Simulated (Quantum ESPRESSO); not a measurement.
# ZnH2 (invented, CdI2 type): band edges, effective masses and transport, part 3 of 6

Aim: where do the bands of ZnH2 (invented, CdI2 type) have their extrema, how heavy are electrons and holes, and what Seebeck coefficient follows?

Quantum ESPRESSO 7.5; DFT PBEsol, scalar-relativistic, plane waves, GBRV ultrasoft pseudopotentials.

So far, gap on the ground-state mesh (eV): step 2 (a first look on a coarse mesh) 1.67; step 3 (relaxing the structure) 1.72. The relaxed cell has a = 2.739, c = 4.262 Å (conventional setting).

### 4. Ground state

The self-consistent density of the unstrained cell, on which its band runs build.

The input, scf.in:

```
 &control
    calculation='scf',
    prefix='x',
    outdir='./tmp',
    pseudo_dir='./pseudo',
    tprnfor=.true.,
    tstress=.true.,
 /
 &system
    ibrav=0,
    nat=3,
    ntyp=2,
    ecutwfc=45.0,
    ecutrho=270.0,
    occupations='fixed',
    nbnd=13,
 /
 &electrons
    conv_thr=1.0d-12,
    mixing_beta=0.7,
    electron_maxstep=100,
 /
ATOMIC_SPECIES
 Zn     65.3800  Zn.upf
 H       1.0080  H.upf
CELL_PARAMETERS angstrom
     2.738822205    0.000000000    0.000000000
    -1.369411103    2.371889606    0.000000000
     0.000000000    0.000000000    4.262202540
ATOMIC_POSITIONS crystal
 Zn     0.000000000   0.000000000   0.000000000
 H      0.333333333   0.666666667   0.231082418
 H      0.666666667   0.333333333   0.768917582
K_POINTS automatic
 9 9 6 0 0 0
```

Started as:

```bash
OMP_NUM_THREADS=1 mpirun -n 4 pw.x -nk 4 -in scf.in > scf.out
```

Log:

```text
[banner, memory and clock lines left out]
Program PWSCF v.7.5

     Message from routine setup:
     using ibrav=0 with symmetry is DISCOURAGED, use correct ibrav instead

     G-vector sticks info

     bravais-lattice index     =            0
     lattice parameter (alat)  =       5.1756  a.u.
     unit-cell volume          =     186.8482 (a.u.)^3
     number of atoms/cell      =            3
     number of atomic types    =            2
     number of electrons       =        22.00
     number of Kohn-Sham states=           13
     kinetic-energy cutoff     =      45.0000  Ry
     charge density cutoff     =     270.0000  Ry
     scf convergence threshold =      1.0E-12
     mixing beta               =       0.7000
     number of iterations used =            8  plain     mixing
     Exchange-correlation= SLA  PW   PSX  PSC
                           (   1   4  10   8   0   0   0)

     celldm(1)=   5.175624  celldm(2)=   0.000000  celldm(3)=   0.000000
     celldm(4)=   0.000000  celldm(5)=   0.000000  celldm(6)=   0.000000

     crystal axes: (cart. coord. in units of alat)
               a(1) = (   1.000000   0.000000   0.000000 )
               a(2) = (  -0.500000   0.866025   0.000000 )
               a(3) = (   0.000000   0.000000   1.556217 )

     reciprocal axes: (cart. coord. in units 2 pi/alat)
               b(1) = (  1.000000  0.577350 -0.000000 )
               b(2) = (  0.000000  1.154701  0.000000 )
               b(3) = (  0.000000 -0.000000  0.642584 )

     PseudoPot. # 1 for Zn read from file:
     ./pseudo/Zn.upf
     Pseudo is Ultrasoft, Zval = 20.0
     Using radial grid of  943 points,  6 beta functions with:
                l(1) =   0
                l(2) =   0
                l(3) =   1
                l(4) =   1
                l(5) =   2
                l(6) =   2
     Q(r) pseudized with  8 coefficients,  rinner =    1.100   1.100   1.100
                                                       1.100   1.100

     PseudoPot. # 2 for H  read from file:
     ./pseudo/H.upf
     Pseudo is Ultrasoft, Zval =  1.0
     Using radial grid of  615 points,  2 beta functions with:
                l(1) =   0
                l(2) =   0
     Q(r) pseudized with  8 coefficients,  rinner =    0.700

     atomic species   valence    mass     pseudopotential
     Zn               20.00    65.38000     Zn( 1.00)
     H                 1.00     1.00800     H ( 1.00)

     12 Sym. Ops., with inversion, found

   Cartesian axes

     site n.     atom                  positions (alat units)
         1        Zn     tau(   1) = (   0.0000000   0.0000000   0.0000000  )
         2        H      tau(   2) = (  -0.0000000   0.5773503   0.3596145  )
         3        H      tau(   3) = (   0.5000000   0.2886751   1.1966029  )

     number of k points=    62
                       cart. coord. in units 2pi/alat
        k(    1) = (   0.0000000   0.0000000   0.0000000), wk =   0.0041152
        k(    2) = (   0.0000000   0.0000000   0.1070973), wk =   0.0082305
        k(    3) = (   0.0000000   0.0000000   0.2141946), wk =   0.0082305
        k(    4) = (   0.0000000   0.0000000  -0.3212919), wk =   0.0041152
        k(    5) = (   0.0000000   0.1283001   0.0000000), wk =   0.0246914
        k(    6) = (   0.0000000   0.1283001   0.1070973), wk =   0.0246914
        k(    7) = (   0.0000000   0.1283001   0.2141946), wk =   0.0246914
        k(    8) = (   0.0000000   0.1283001  -0.3212919), wk =   0.0246914
        k(    9) = (   0.0000000   0.2566001   0.0000000), wk =   0.0246914
        k(   10) = (   0.0000000   0.2566001   0.1070973), wk =   0.0246914
        k(   11) = (   0.0000000   0.2566001   0.2141946), wk =   0.0246914
        k(   12) = (   0.0000000   0.2566001  -0.3212919), wk =   0.0246914
        k(   13) = (   0.0000000   0.3849002   0.0000000), wk =   0.0246914
        k(   14) = (   0.0000000   0.3849002   0.1070973), wk =   0.0246914
        k(   15) = (   0.0000000   0.3849002   0.2141946), wk =   0.0246914
        k(   16) = (   0.0000000   0.3849002  -0.3212919), wk =   0.0246914
[...]
k(   55) = (   0.0000000   0.5132002  -0.1070973), wk =   0.0246914
        k(   56) = (   0.0000000   0.5132002  -0.2141946), wk =   0.0246914
        k(   57) = (  -0.1111111   0.3207501  -0.1070973), wk =   0.0493827
        k(   58) = (  -0.1111111   0.3207501  -0.2141946), wk =   0.0493827
        k(   59) = (  -0.1111111   0.4490502  -0.1070973), wk =   0.0493827
        k(   60) = (  -0.1111111   0.4490502  -0.2141946), wk =   0.0493827
        k(   61) = (  -0.2222222   0.5132002  -0.1070973), wk =   0.0493827
        k(   62) = (  -0.2222222   0.5132002  -0.2141946), wk =   0.0493827

     Dense  grid:    14053 G-vectors     FFT dimensions: (  27,  27,  45)

     Smooth grid:     7571 G-vectors     FFT dimensions: (  24,  24,  36)

     Initial potential from superposition of free atoms

     starting charge      21.9998, renormalised to      22.0000
     Starting wfcs are   15 randomized atomic wfcs

     per-process dynamical memory:    18.6 Mb

     Self-consistent Calculation

     iteration #  1     ecut=    45.00 Ry     beta= 0.70
     Davidson diagonalization with overlap
     ethr =  1.00E-02,  avg # of iterations =  2.4

     Threshold (ethr) on eigenvalues was too large:
     Diagonalizing with lowered threshold

     Davidson diagonalization with overlap
     ethr =  6.08E-04,  avg # of iterations =  1.2

     total energy              =    -463.43749978 Ry
     estimated scf accuracy    <       0.13143568 Ry

     iteration #  2     ecut=    45.00 Ry     beta= 0.70
     Davidson diagonalization with overlap
     ethr =  5.97E-04,  avg # of iterations =  2.3

     total energy              =    -463.45402676 Ry
     estimated scf accuracy    <       0.11471195 Ry

     iteration #  3     ecut=    45.00 Ry     beta= 0.70
     Davidson diagonalization with overlap
     ethr =  5.21E-04,  avg # of iterations =  2.0

     total energy              =    -463.48148885 Ry
     estimated scf accuracy    <       0.00270652 Ry

     iteration #  4     ecut=    45.00 Ry     beta= 0.70
     Davidson diagonalization with overlap
     ethr =  1.23E-05,  avg # of iterations =  2.5

     total energy              =    -463.48187764 Ry
     estimated scf accuracy    <       0.00003812 Ry

     iteration #  5     ecut=    45.00 Ry     beta= 0.70
     Davidson diagonalization with overlap
     ethr =  1.73E-07,  avg # of iterations =  2.5

     total energy              =    -463.48188931 Ry
     estimated scf accuracy    <       0.00000215 Ry

     iteration #  6     ecut=    45.00 Ry     beta= 0.70
[...]
k = 0.0000 0.0000 0.0000 (   965 PWs)   bands (ev):

  -119.3555 -73.6848 -73.6706 -73.6706  -4.3390  -0.8655  -0.8425  -0.8425
    -0.3763  -0.3763   2.5305   9.8202  19.5466

          k = 0.0000 0.0000 0.1071 (   953 PWs)   bands (ev):

  -119.3555 -73.6846 -73.6706 -73.6706  -4.2373  -0.8423  -0.8423  -0.8322
    -0.3770  -0.3770   1.9748  10.8143  19.4846

          k = 0.0000 0.0000 0.2142 (   971 PWs)   bands (ev):

  -119.3555 -73.6848 -73.6707 -73.6707  -4.0095  -0.8419  -0.8419  -0.7159
    -0.3786  -0.3786   0.9700  13.1363  18.4281

          k = 0.0000 0.0000-0.3213 (   978 PWs)   bands (ev):

  -119.3555 -73.6848 -73.6708 -73.6708  -3.8797  -0.8417  -0.8417  -0.5838
    -0.3795  -0.3795   0.4344  15.6579  16.2573

          k = 0.0000 0.1283 0.0000 (   963 PWs)   bands (ev):

  -119.3553 -73.6845 -73.6731 -73.6713  -4.0137  -0.9406  -0.8164  -0.7659
    -0.5443  -0.3899   3.0175  10.0850  17.6103

          k = 0.0000 0.1283 0.1071 (   966 PWs)   bands (ev):

  -119.3553 -73.6845 -73.6731 -73.6713  -3.9139  -0.9461  -0.7916  -0.7659
    -0.5423  -0.3908   2.4685  11.0657  17.8576

          k = 0.0000 0.1283 0.2142 (   971 PWs)   bands (ev):

  -119.3553 -73.6845 -73.6731 -73.6714  -3.6882  -0.9685  -0.7655  -0.7136
    -0.5411  -0.3925   1.5199  13.3015  17.7536

          k = 0.0000 0.1283-0.3213 (   968 PWs)   bands (ev):

  -119.3553 -73.6845 -73.6731 -73.6714  -3.5581  -0.9855  -0.7653  -0.6458
    -0.5480  -0.3934   1.0717  15.5765  16.0696

          k = 0.0000 0.2566 0.0000 (   956 PWs)   bands (ev):

  -119.3547 -73.6838 -73.6791 -73.6728  -3.0962  -1.1779  -0.7868  -0.6789
    -0.5696  -0.4206   4.1638  10.8859  13.5599

          k = 0.0000 0.2566 0.1071 (   967 PWs)   bands (ev):

  -119.3548 -73.6839 -73.6791 -73.6729  -3.0160  -1.1611  -0.8262  -0.6133
    -0.5698  -0.4215   3.6064  11.6858  13.9661

          k = 0.0000 0.2566 0.2142 (   955 PWs)   bands (ev):

  -119.3547 -73.6838 -73.6790 -73.6729  -2.8135  -1.2071  -0.8359  -0.5695
    -0.5036  -0.4234   2.6965  12.9257  15.3005

          k = 0.0000 0.2566-0.3213 (   954 PWs)   bands (ev):

  -119.3547 -73.6838 -73.6791 -73.6729  -2.6799  -1.2790  -0.8212  -0.5693
    -0.4470  -0.4245   2.3022  13.5095  14.9751

          k = 0.0000 0.3849 0.0000 (   952 PWs)   bands (ev):

  -119.3541 -73.6860 -73.6831 -73.6747  -2.1294  -1.1217  -0.7278  -0.5247
    -0.4774  -0.3121   5.3255  10.1974  12.1514

          k = 0.0000 0.3849 0.1071 (   955 PWs)   bands (ev):

  -119.3541 -73.6860 -73.6831 -73.6746  -2.1463  -1.0854  -0.6998  -0.4788
    -0.4327  -0.3119   4.8443  10.0555  13.1990

          k = 0.0000 0.3849 0.2142 (   947 PWs)   bands (ev):

  -119.3541 -73.6860 -73.6830 -73.6746  -2.0929  -1.1195  -0.6658  -0.4813
    -0.3117  -0.2319   4.1080  10.0278  12.9511

          k = 0.0000 0.3849-0.3213 (   946 PWs)   bands (ev):

  -119.3541 -73.6860 -73.6830 -73.6746  -2.0189  -1.1792  -0.6517  -0.4823
    -0.3118  -0.1545   3.8300  10.0649  12.4883

          k = 0.0000 0.5132 0.0000 (   940 PWs)   bands (ev):

[...]
k = 0.0000 0.5132 0.1071 (   948 PWs)   bands (ev):

[...]
k = 0.0000 0.5132 0.2142 (   940 PWs)   bands (ev):

[...]
k = 0.0000 0.5132-0.3213 (   948 PWs)   bands (ev):

[...]
k = 0.1111 0.1925 0.0000 (   965 PWs)   bands (ev):

[...]
k = 0.1111 0.1925-0.3213 (   954 PWs)   bands (ev):

[...]
k = 0.1111 0.3208-0.3213 (   946 PWs)   bands (ev):

[...]
k = 0.1111 0.4491-0.3213 (   946 PWs)   bands (ev):

[...]
k = 0.1111 0.5774-0.3213 (   946 PWs)   bands (ev):

[...]
k = 0.2222 0.3849 0.1071 (   944 PWs)   bands (ev):

[...]
k = 0.2222 0.3849 0.2142 (   952 PWs)   bands (ev):

[...]
k = 0.2222 0.3849-0.3213 (   958 PWs)   bands (ev):

[...]
k = 0.2222 0.5132 0.0000 (   954 PWs)   bands (ev):

[...]
k = 0.2222 0.5132 0.1071 (   952 PWs)   bands (ev):

[...]
k = 0.2222 0.5132 0.2142 (   948 PWs)   bands (ev):

[...]
k = 0.2222 0.5132-0.3213 (   948 PWs)   bands (ev):

[...]
k = 0.3333 0.5774 0.0000 (   954 PWs)   bands (ev):

[...]
k = 0.3333 0.5774 0.1071 (   963 PWs)   bands (ev):

[...]
k = 0.3333 0.5774 0.2142 (   948 PWs)   bands (ev):

[...]
k = 0.3333 0.5774-0.3213 (   954 PWs)   bands (ev):

[...]
k = 0.0000 0.1283-0.1071 (   966 PWs)   bands (ev):

[...]
k = 0.0000 0.1283-0.2142 (   971 PWs)   bands (ev):

[...]
k = 0.0000 0.2566-0.1071 (   967 PWs)   bands (ev):

[...]
k = 0.0000 0.2566-0.2142 (   955 PWs)   bands (ev):

[...]
k = 0.0000 0.3849-0.1071 (   955 PWs)   bands (ev):

[...]
k = 0.0000 0.3849-0.2142 (   947 PWs)   bands (ev):

[...]
k = 0.0000 0.5132-0.1071 (   948 PWs)   bands (ev):

  -119.3537 -73.6904 -73.6826 -73.6758  -2.0222  -1.1378  -0.5012  -0.4498
    -0.1507   0.8019   4.9314   8.9757  11.3123

          k = 0.0000 0.5132-0.2142 (   940 PWs)   bands (ev):

  -119.3537 -73.6904 -73.6825 -73.6757  -2.0297  -1.1626  -0.5040  -0.4218
    -0.1506   1.0199   4.9902   8.2139  10.3285

          k =-0.1111 0.3208-0.1071 (   956 PWs)   bands (ev):

  -119.3543 -73.6833 -73.6830 -73.6748  -2.2167  -1.4025  -0.8576  -0.5749
    -0.4548  -0.2664   4.5709  11.4439  12.6938

          k =-0.1111 0.3208-0.2142 (   953 PWs)   bands (ev):

  -119.3543 -73.6833 -73.6830 -73.6748  -2.0537  -1.4452  -0.8727  -0.5289
    -0.4238  -0.2038   3.7146  11.6793  13.2686

          k =-0.1111 0.4491-0.1071 (   952 PWs)   bands (ev):

  -119.3538 -73.6883 -73.6827 -73.6767  -1.8706  -1.1218  -0.7588  -0.5218
    -0.4015   0.6092   5.4540   9.0717  11.9958

          k =-0.1111 0.4491-0.2142 (   947 PWs)   bands (ev):

  -119.3538 -73.6883 -73.6827 -73.6767  -1.8718  -1.1391  -0.7389  -0.5149
    -0.3624   0.7935   5.0560   8.7819  11.4665

          k =-0.2222 0.5132-0.1071 (   952 PWs)   bands (ev):

  -119.3535 -73.6881 -73.6824 -73.6808  -1.6617  -1.1212  -0.9198  -0.6009
    -0.4285   2.3564   5.2292   8.6938  11.1590

          k =-0.2222 0.5132-0.2142 (   948 PWs)   bands (ev):

  -119.3535 -73.6880 -73.6824 -73.6807  -1.6737  -1.1110  -0.9300  -0.6017
    -0.4028   2.5603   5.2457   8.6973  10.3725

     highest occupied, lowest unoccupied level (ev):     5.8026    7.5273

!    total energy              =    -463.48188962 Ry
     estimated scf accuracy    <          3.7E-14 Ry

     The total energy is the sum of the following terms:
     one-electron contribution =    -474.56568949 Ry
     hartree contribution      =     240.54691232 Ry
     xc contribution           =     -43.09780959 Ry
     ewald contribution        =    -186.36530287 Ry

     convergence has been achieved in  11 iterations

     Forces acting on atoms (cartesian axes, Ry/au):

     atom    1 type  1   force =     0.00000000    0.00000000    0.00000000
     atom    2 type  2   force =     0.00000000    0.00000000    0.00002057
     atom    3 type  2   force =     0.00000000   -0.00000000   -0.00002057

     Total force =     0.000029     Total SCF correction =     0.000000

     Computing stress (Cartesian axis) and pressure

          total   stress  (Ry/bohr**3)                   (kbar)     P=       -3.56
  -0.00002525  -0.00000000   0.00000000           -3.71       -0.00        0.00
  -0.00000000  -0.00002525  -0.00000000           -0.00       -3.71       -0.00
   0.00000000   0.00000000  -0.00002220            0.00        0.00       -3.27

     XML data file, charge density, pseudopotentials, collected wavefunctions
```

The job ended after 5.7 s (4 MPI ranks of Intel Xeon Platinum 8375C at 2.90GHz (Ice Lake), shared host; peak memory 0.08 GiB; 22 s of CPU time).

Numbers from this step:

* pressure: -0.3563 GPa

At this level the gap is 1.72 eV on the k-mesh of the self-consistent run, which can miss the band edges.

[end of part 3 of 6]

[Launcher and loader lines and one remark on files are left out of these logs.]

[Logs are printed without paths, hosts, clocks, repeated set-up lines and the standing remarks that a program may print on its own settings, such as how far it seeks lower states.]

[Hosts, paths, dates, database ids (printed as entryN), source tags and the programs' standing remarks are cut or masked in the printed files.]
